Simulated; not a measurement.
# How the conductance of NbN/AlN/TiC changes with thickness, part 3 of 6

Aim: the conductance of NbN/AlN/TiC junctions as the barrier thickens. The lower electrode is NbN rock salt(111), the upper one TiC rock salt(111); the barrier is AlN wurtzite(0001) (whole bilayers). In the first transport cell, after relaxation, the nearest pair of electrode and barrier is Nb–N at 2.52 Å, at a slant, at the lower face and C–N at 2.36 Å, along the normal, at the upper one. All share a net of side 3.125 Å, which strains the lower electrode by +0.0 %, the upper one by +2.1 % and the barrier by -0.2 %, against typed lattice constants near PBE's. The first steps treat the bulk electrodes alone.

PBE DFT, plane waves, PAW files (the session's first sound run).

So far. Step 4 (Relaxing the interfaces): The largest force component on a free atom ends at 0.012 eV/Å. At one or more of this run's solves the program warned of density in the dipole ramp over its bound, where dipole, forces and levels can be off.

## (5) Transmission over a wide range of energy

This step: PBE DFT, plane waves, PAW files; ballistic transmission by layer matching between semi-infinite leads.

System of this step: NbN/AlN/TiC. The cell holds 38 atoms: 8 Nb, 11 N, 4 Al, 8 C and 7 Ti. Cell: a = 3.125 Å, b = 3.125 Å, c = 60.635 Å, α = 90.0°, β = 90.0°, γ = 120.0°. Regions: left electrode, 15 atoms (8 Nb and 7 N); barrier, 8 atoms (4 N and 4 Al); right electrode, 15 atoms (8 C and 7 Ti). Vacuum lies along c.

The relaxed core is set between ideal electrode layers (this cell holds 8 atomic planes between the electrodes; where that differs from the relaxed slab, whole periods were copied in or cut out without a new relaxation), which the solver continues as semi-infinite leads. A wide energy window on a coarse mesh (12×12) shows where the Fermi level lies against the barrier's bands; the projected density of states shows how far the metals' states reach in.

The input, input.yaml:

```yaml
crystal:
  lattice:
    - [3.125, 0.0, 0.0]
    - [-1.5625, 2.7063293868, 0.0]
    - [0.0, 0.0, 60.6354337289]
  atoms:
    - { symbol: Nb, position: [0.33333333, 0.66666667, 0.1154440493] }
    - { symbol: "N", position: [0.66666667, 0.33333333, 0.1364963269] }
    - { symbol: Nb, position: [0.0, 0.0, 0.1575486045] }
    - { symbol: "N", position: [0.33333333, 0.66666667, 0.1786008821] }
    - { symbol: Nb, position: [0.66666667, 0.33333333, 0.1996531598] }
    - { symbol: "N", position: [0.0, 0.0, 0.2207054374] }
    - { symbol: Nb, position: [0.33333333, 0.66666667, 0.241757715] }
    - { symbol: "N", position: [0.66666667, 0.33333333, 0.2628099926] }
    - { symbol: Nb, position: [0.0, 0.0, 0.2838622702] }
    - { symbol: "N", position: [0.33333333, 0.66666667, 0.3049145479] }
    - { symbol: Nb, position: [0.66666667, 0.33333333, 0.3259668255] }
    - { symbol: "N", position: [0.0, 0.0, 0.3470191031] }
    - { symbol: Nb, position: [0.33333333, 0.66666667, 0.3680713807] }
    - { symbol: "N", position: [0.66666667, 0.33333333, 0.3891236583] }
    - { symbol: Nb, position: [0.0, 0.0, 0.4097666888] }
    - { symbol: "N", position: [0.33333333, 0.66666667, 0.4387214316] }
    - { symbol: Al, position: [0.66666667, 0.33333333, 0.4500259623] }
    - { symbol: "N", position: [0.66666667, 0.33333333, 0.4808447008] }
    - { symbol: Al, position: [0.33333333, 0.66666667, 0.4917537166] }
    - { symbol: "N", position: [0.33333333, 0.66666667, 0.5226115208] }
    - { symbol: Al, position: [0.66666667, 0.33333333, 0.5335573765] }
    - { symbol: "N", position: [0.66666667, 0.33333333, 0.5644098609] }
    - { symbol: Al, position: [0.33333333, 0.66666667, 0.5775205481] }
    - { symbol: C, position: [0.66666667, 0.33333333, 0.6033008332] }
    - { symbol: Ti, position: [0.0, 0.0, 0.6194833156] }
    - { symbol: C, position: [0.33333333, 0.66666667, 0.6398735183] }
    - { symbol: Ti, position: [0.66666667, 0.33333333, 0.660263721] }
    - { symbol: C, position: [0.0, 0.0, 0.6806539237] }
    - { symbol: Ti, position: [0.33333333, 0.66666667, 0.7010441264] }
    - { symbol: C, position: [0.66666667, 0.33333333, 0.7214343291] }
    - { symbol: Ti, position: [0.0, 0.0, 0.7418245318] }
    - { symbol: C, position: [0.33333333, 0.66666667, 0.7622147345] }
    - { symbol: Ti, position: [0.66666667, 0.33333333, 0.7826049372] }
    - { symbol: C, position: [0.0, 0.0, 0.8029951399] }
    - { symbol: Ti, position: [0.33333333, 0.66666667, 0.8233853426] }
    - { symbol: C, position: [0.66666667, 0.33333333, 0.8437755453] }
    - { symbol: Ti, position: [0.0, 0.0, 0.864165748] }
    - { symbol: C, position: [0.33333333, 0.66666667, 0.8845559507] }
kpoints:
  mp_grid: { grid: [12, 12, 1] }
scf:
  occupations: { method: fermi_dirac, width: 0.1 }
  max_iter: 150
hamiltonian:
  xc: pbe
output:
  transmission:
    kmesh: [12, 12]
    e_range: [-3, 3]
    de: 0.1
    leads: [[6, 8], [30, 32]]
  dos: { projected: true, e_range: [-6, 5], de: 0.05 }
  write_potential: true
  write_density: true
  volumetric_format: npy
  elf: true
```

Run with:

```console
$ dft run input.yaml --threads 4 --pin off --max-ram 12288MiB --backend cpu --events-out ev --progress --plain --runs-dir out
```

Numbers of over 12 decimals in the logs are rounded to 6 here.

Log:

```text
[...]
Crystal: 38 atoms, lattice volume = 512.811 Å³
Basis set: ecut = 420 eV, 9947 PW (Γ)
Bands: 182, of which v1, the nominal top of the filled ones, is band 144 counted from 1 (143 counted from 0)
Symmetry: 6 space group operations
[...]
k-points: 19 of 144 (time reversal used)
[...]
SCF iter   1: F=—  HF=-62326.984413 eV  |F-HF|=—  |Δ(HF+E_count)|=         —  Δρ=3.15e-2  dr2=1.34e3  ethr=1.77e-3  ⟨swp⟩=6.9  Hψ=15827  notcnv=0
[...]
SCF iter  14: F=-62324.239268 eV  HF=-62324.239268 eV  |F-HF|=6.98e-8  |Δ(HF+E_count)|=   1.21e-8  Δρ=1.91e-6  dr2=7.49e-8  ethr=3.48e-11  ⟨swp⟩=14.9  Hψ=9022  notcnv=0
SCF 1 converged in 14 iterations: F = -62324.239268 eV  dr2 = 7.49e-8
[...]
transmission: 106 of 1026 steps passed
transmission: 206 of 1026 steps passed
[...]
transmission: 1026 of 1026 steps passed
WARN: The output density's exchange-correlation potential varies sharply where the density is thin. Do not read a vacuum level from v_tot or v_xc, or from such a field of the output density. On a cell that repeats whose density bears no net charge and no dipole along the vacuum's axis use v_es (v_loc + v_h of the components); under efield.dipole_correction with no amplitude use v_es + v_field, which holds any externa [...]
SCF converged after 14 iterations
Free energy (F): -62324.239268 eV
[...]
Internal energy: -62323.715123 eV  (E = F + TS)
E sigma→0 (E₀):  -62323.977196 eV
Entropy (-TS):   -0.524145 eV (-13.793 meV/atom)
Fermi energy:    11.177584 eV
[...]
--- Band table (eV; the first three rows and the last of 19) ---
  k-point 0: bands = [... 140 lower, 10.6283, 10.8246, 10.8246, 10.9449, 11.1310, 11.1310, 11.3254, 11.3254, ... 34 higher]
  k-point 1: bands = [... 140 lower, 10.7136, 10.7321, 10.7860, 10.9556, 11.0356, 11.2137, 11.2504, 11.2528, ... 34 higher]
  k-point 2: bands = [... 140 lower, 10.6867, 10.6900, 10.7418, 10.9468, 11.0049, 11.1759, 11.1881, 11.1902, ... 34 higher]
  k-point 18: bands = [... 140 lower, 10.7814, 10.9166, 10.9733, 11.0917, 11.2473, 11.3487, 11.5870, 11.7653, ... 34 higher]
--- Transmission ---
  basis      : 73 plane waves across, 54 finite elements along
  points     : 19, standing for a mesh of 12 x 12
  energies   : 61 from -3.000000 to 3.000000 eV about the Fermi level, 0.100000 eV apart; the leads are filled to 0.000000 eV, and channels, transmission and decay are at 0.000000 eV
  crystal 0  : Nb1N1, at the sites [6, 8], period 2.5530 Å, over 17.87 Å; its Hamiltonian steps by up to 17.8 meV
    offset         : up to 0.0000 Å between an atom of the period and one for which it stands
    channels       : 1.763889e0 a spin
    conductance    : none, the energies end too early or step too widely for 300 K: set another output.transmission.e_range or a lower de, or, where they end at an eighth of basis.ecutwfc, a higher one
    slowest decay  : 0.0008 /Å at (0.2500, 0.1667)
  crystal 1  : Ti1C1, at the sites [30, 32], period 2.4727 Å, over 17.31 Å; its Hamiltonian steps by up to 31.6 meV: too much for a lead, lay more layers or, if its atoms are ordered, name the step of that order
[...]
channels       : 3.541667e-1 a spin
[...]
slowest decay  : 0.0243 /Å at (0.4167, 0.0833)
  junction   : crystal 0 to crystal 1, 17.09 to 44.89 Å
    transmission   : 1.245634e-3 a spin
[...]
```

The job ended after 5.9 min (4 threads of Arm Neoverse N1, shared host; peak memory 3.4 GiB; 23 min of CPU time).

The column dr2 measures how far the density is from self-consistency, as an energy; F and HF (Harris–Foulkes) agree once it is small.

This run has no spin polarisation although its electron count is odd.

This step gave:

| Property | Result |
| --- | --- |
| free energy | -62324.2393 eV |
| Fermi energy | 11.18 eV |
| level to which the leads are filled | 0 eV from the Fermi level |
| transmission at the Fermi level (a spin, zone mean) | 0.001246 |
| channels of the lower lead | 1.764 |
| channels of the upper lead | 0.3542 |
| potential step in the lower lead | 17.8 meV |
| potential step in the upper lead | 31.6 meV |

One spin. Table of transmission, zone mean by energy, zero at the Fermi level:

energy (eV), transmission, zone mean and a bar:
```
    -3.00     0.0075 #####
    -2.80     0.0447 ##############################
    -2.70     0.0266 ##################
    -2.50     0.0068 #####
    -2.40     0.0044 ###
    -2.20     0.0059 ####
    -2.00     0.0072 #####
    -1.90     0.0107 #######
    -1.70     0.0059 ####
    -1.50     0.0024 ##
    -1.40     0.0018 #
    -1.20     0.0020 #
    -1.10     0.0012 #
    -0.90     0.0008 
    -0.70     0.0005 
    -0.60     0.0003 
    -0.40     0.0002 
    -0.20     0.0002 
    -0.10     0.0001 
     0.00     0.0012 #
     0.10     0.0033 ##
     0.20     0.0019 #
     0.40     0.0018 #
     0.60     0.0027 ##
     0.70     0.0037 ##
     0.90     0.0049 ###
     1.10     0.0031 ##
     1.20     0.0031 ##
     1.40     0.0046 ###
     1.50     0.0059 ####
     1.70     0.0123 ########
     1.80     0.0406 ###########################
     1.90     0.0185 ############
     2.00     0.0108 #######
     2.20     0.0339 #######################
     2.40     0.0280 ###################
     2.50     0.0120 ########
     2.70     0.0132 #########
     2.80     0.0275 ##################
     3.00     0.0112 #######
```

One spin. The open channels, zone mean by energy, zero at the Fermi level:

```csv
energy (eV),lower lead,upper lead
-3.00,0.396,1.31
-2.80,0.646,1.38
-2.60,0.729,1.65
-2.40,0.729,1.94
-2.20,0.854,2.10
-2.00,0.938,1.98
-1.80,1.04,1.77
-1.60,1.21,1.48
-1.30,1.33,1.33
-1.10,1.33,1.21
-0.90,1.46,0.875
-0.70,1.54,0.833
-0.50,1.67,0.5
-0.30,1.88,0.333
-0.10,1.97,0.229
0.00,1.76,0.354
0.10,1.93,0.542
0.30,1.89,0.583
0.50,2.06,0.583
0.70,2.10,0.861
0.90,2.35,1.01
1.10,2.43,1.09
1.30,2.56,1.09
1.60,2.77,1.41
1.80,2.52,1.39
2.00,2.24,1.56
2.20,1.87,1.68
2.40,1.70,1.72
2.60,1.70,1.70
2.80,0.993,2.14
3.00,1.24,1.69
```

Transmission over k1 and k2. At 0.0000 eV from the Fermi level.

Ten even steps from '0' (0.00 × 1e-3) to '9' (8.85 × 1e-3):
```
039009300000
092000290000
000100100000
000030300000
090001100090
032131013123
009000110009
000000303000
000000100100
000009200029
000000390093
000000000000
```
Columns: k1 (b1) from -0.5 to 0.417; rows upwards: k2 (b2) from -0.5 to 0.417.

Open channels of the lower lead over k1 and k2. At 0.0000 eV from the Fermi level.

Ten even steps from '0' (0.00) to '9' (5.00):
```
224004222442
242424242404
404666640444
202666662022
244668866442
222668986622
224466886644
222026666620
444404666640
240424242424
224422240042
222422222422
```
Columns: k1 (b1) from -0.5 to 0.417; rows upwards: k2 (b2) from -0.5 to 0.417.

Open channels of the upper lead over k1 and k2. At 0.0000 eV from the Fermi level.

Ten even steps from '0' (0.00) to '9' (3.00):
```
033003300000
033000330000
000300300000
000030300000
030006600030
033336963333
003000660003
000000303000
000000300300
000003300033
000000330033
000000000000
```
Columns: k1 (b1) from -0.5 to 0.417; rows upwards: k2 (b2) from -0.5 to 0.417.

Projected DOS an atom over height of the atomic layer and energy from the Fermi level. Layers: Nb N Nb N Nb N Nb N Nb N Nb N Nb N Nb N Al N Al N Al N Al C Ti C Ti C Ti C Ti C Ti C Ti C Ti C; projections on atoms miss part of the total, and the computed bands can run out at the top of the range; a column is the mean of 3 neighbouring layers, the last of those left over.

Values in states/eV, 22 rows by 13 columns, each cell a mean:
```
1.19 0.77 1.21 0.77 1.12 0.14 0.03 0.10 0.72 0.59 0.99 0.51 0.54
1.66 0.97 1.45 0.93 1.46 0.13 0.02 0.08 0.48 0.37 0.63 0.41 0.37
1.31 0.62 1.15 0.72 1.16 0.10 0.02 0.08 0.39 0.29 0.48 0.35 0.30
1.03 0.56 0.85 0.56 1.02 0.08 0.01 0.08 0.24 0.31 0.45 0.26 0.29
0.88 0.42 0.71 0.44 0.82 0.08 0.01 0.09 0.18 0.17 0.26 0.24 0.48
0.73 0.38 0.63 0.37 0.72 0.07 0.03 0.39 0.37 0.22 0.21 0.35 1.42
0.84 0.35 0.52 0.30 0.59 0.06 0.02 0.27 0.30 0.16 0.09 0.11 0.65
0.91 0.35 0.48 0.36 0.53 0.05 0.01 0.16 0.29 0.22 0.21 0.20 1.07
0.60 0.28 0.39 0.27 0.46 0.04 0.02 0.33 0.37 0.30 0.34 0.27 0.73
0.61 0.26 0.39 0.27 0.45 0.04 0.04 0.60 0.52 0.47 0.43 0.45 0.69
0.49 0.24 0.37 0.27 0.40 0.04 0.03 0.49 0.50 0.66 0.61 0.57 0.78
0.27 0.14 0.25 0.16 0.24 0.03 0.05 0.49 1.00 1.03 1.04 0.82 0.79
0.32 0.17 0.20 0.16 0.29 0.06 0.28 0.60 1.09 1.33 1.25 1.40 0.75
0.18 0.14 0.19 0.14 0.18 0.09 0.45 0.69 1.01 1.14 1.14 1.23 0.63
0.12 0.09 0.08 0.09 0.13 0.37 0.76 0.62 0.53 0.54 0.47 0.65 0.27
0.09 0.11 0.12 0.12 0.12 0.54 0.68 0.51 0.51 0.64 0.49 0.73 0.21
0.03 0.07 0.07 0.09 0.11 0.80 0.58 0.58 0.51 0.65 0.55 0.66 0.20
0.09 0.22 0.19 0.21 0.21 0.98 0.46 0.45 0.38 0.51 0.47 0.52 0.15
0.28 0.44 0.30 0.38 0.29 0.74 0.31 0.31 0.21 0.29 0.29 0.29 0.06
0.47 0.59 0.46 0.55 0.43 0.77 0.32 0.34 0.17 0.12 0.16 0.15 0.03
0.72 0.70 0.64 0.72 0.60 0.76 0.23 0.35 0.12 0.09 0.09 0.06 0.01
1.23 1.53 1.43 1.58 1.10 0.56 0.32 0.38 0.07 0.01 0.01 0.00 0.00
```
Columns: height of the atomic layer (Å) from 8.28 to 53.0 (not evenly spaced); rows upwards: energy from the Fermi level (eV) from -6 to 2.2.

Valence density in the ca plane at fractional y = 0.333, with atoms of N and Nb and Al and C and Ti within 0.2 Å of it. It is the smooth field of the valence electrons, not physical close to the nuclei.

Ten even steps from '0' (0.1 e/Å³) to '9' (4.9 e/Å³), each cell a mean:
```
01331000000011100000000000011100000000000111
15995100000145410000000000135410000000001454
17997200000257510000000000257620000000002675
14885100000135310000000000135410000000001353
01221000000011100000000000011100000000000111
00000000011000001100000000000000000000000000
00000011111000011100000000000000000000000000
00000000011000001100000000000000000000000000
```
Columns run along c (16.0 Å, from fractional 0.31 to 0.58 of the cell), rows up along a (3.1 Å). Atoms in or near the plane, at fractional coordinates: Nb at (0.33, 0.67), N at (0.39, 0.67), Al at (0.45, 0.67), N at (0.48, 0.67), Al at (0.53, 0.67), N at (0.56, 0.67).

ELF in the ca plane at fractional y = 0.333, with atoms of N and Nb and Al and C and Ti within 0.2 Å of it. It is the smooth field of the valence electrons, not physical close to the nuclei.

Ten even steps from '0' (0.02) to '9' (0.86), each cell a mean:
```
99951135641268998437997411342244224411378974
67962011000599778426768742211655611213786688
23872000000598238425315852102612610124883178
78962012100499788437778732211666512212687687
99851146652257998437997311453233235411268873
55421467874113454235541112587311477521114421
12112567874100121123310122588523688522101211
66521367873124565235652112576311377521125531
```
Columns run along c (16.0 Å, from fractional 0.48 to 0.74 of the cell), rows up along a (3.1 Å). Atoms in or near the plane, at fractional coordinates: N at (0.48, 0.67), Al at (0.53, 0.67), N at (0.56, 0.67), C at (0.60, 0.67), Ti at (0.66, 0.67), C at (0.72, 0.67).

Electrostatic potential energy in the ca plane at fractional y = 0.333, with atoms of N and Nb and Al and C and Ti within 0.2 Å of it. With pseudopotentials it is smooth inside the atoms' cores, unlike the true potential.

Ten even steps from '0' (-42 eV) to '9' (13 eV), each cell a mean:
```
78987899999766799889999988899999755689999998
67721599998677687215998412799998432369999983
67500289997688775003898200699997422359999971
67732599998677687326999523899998533479999984
79988899999877899989999988999999865789999999
99998878999999999998889999878999999999987789
99998778999999999998789998767899999999987789
99998888999999999998889999878999998999988889
```
Columns run along c (16.0 Å, from fractional 0.46 to 0.72 of the cell; values clipped at the 3rd and 97th percentile), rows up along a (3.1 Å). Atoms in or near the plane, at fractional coordinates: N at (0.48, 0.67), Al at (0.53, 0.67), N at (0.56, 0.67), C at (0.60, 0.67), Ti at (0.66, 0.67), C at (0.72, 0.67).

At the Fermi level the transmission is 0.0012, as a zone mean for one spin on this coarse mesh. At the Fermi level the layers of this cell's barrier hold from 0.018 to 0.89 states an eV and atom. In the worse lead the potential repeats within 32 meV, which the program flags as too much for a lead, so G carries that doubt.

[end of part 3 of 6]

[Logs are printed without paths, hosts, clocks, repeated set-up lines and the standing remarks that a program may print on its own settings, such as how far it seeks lower states.]

[Hosts, paths, dates, database ids (printed as entryN), source tags and the programs' standing remarks are cut or masked in the printed files.]
